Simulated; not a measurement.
## blue phosphorene bilayer, AA: gap against applied field, fitted and tested on a withheld row

System: blue phosphorene bilayer, AA, 4 P in the cell. Cell as run: a = 3.221, b = 3.221, c = 23.609 Å, angles 90.0, 90.0, 120.0°, 4 atoms. From the study “Blue phosphorene bilayer (AA) in a perpendicular field”.

Method: plane-wave DFT, LDA, built-in PAW; response to a field along the normal, atoms held. The program's warnings: xc potential rough in thin density. Semilocal functionals give gaps that are too small, and excitons are not included.

The smaller of the gaps on the path and on the k-mesh, counted as 0 under 0.03 eV.

The table, with one value held back:

```
applied field (V/Å)  gap (eV)
               -0.3    0.7804
               -0.1         ?
                  0    0.7945
                0.1    0.7929
                0.5    0.7561
```

Fit the rows given and predict the gap at applied field = -0.1 V/Å.

**Law.** A field shifts band edges to first order where they sit on different layers and to second order through mixing, so the gap is fitted as a parabola in the field. In symbols, E_g = c0 + c1 F + c2 F², with gap in eV.

**Fit.** Least squares on 4 rows gives c0 = 0.794446, c1 = 4.8174e-4 and c2 = -0.154368.

```
applied field (V/Å)  computed      fit  computed − fit
               -0.3    0.7804  0.78041        -0.00001
                  0    0.7945  0.79445         0.00005
                0.1    0.7929  0.79295        -0.00005
                0.5    0.7561  0.75609         0.00001
```

The linear term is 4.8e-4 eV per V/Å and the quadratic one -0.154 eV per (V/Å)².

**Prediction.** At applied field = -0.1 V/Å the law predicts 0.79285 eV. The computed value is 0.7929 eV, within one unit of its last digit of the prediction. The row lies between fitted rows, so this is an interpolation.

Wall times in the study that this comes from, which may hold more runs than are used here (LDA, P, 4 atoms, k-mesh 18×18×1, cutoff 420 eV), all on 2 threads of Arm Neoverse N1, shared host:

| run | runs | wall time |
| --- | --- | --- |
| SCF, bands and DOS | 2 | 48 s each |
| SCF and bands | 3 | 19 to 20 s each |

[Logs are printed without paths, hosts, clocks, repeated set-up lines and the standing remarks that a program may print on its own settings, such as how far it seeks lower states.]

[Hosts, paths, dates, database ids (printed as entryN), source tags and the programs' standing remarks are cut or masked in the printed files.]

[Maps of the electrostatic potential energy from the program leave out the sawtooth potential of an applied field or a dipole correction, so their vacuum need not be flat; planar profiles and work functions include it.]
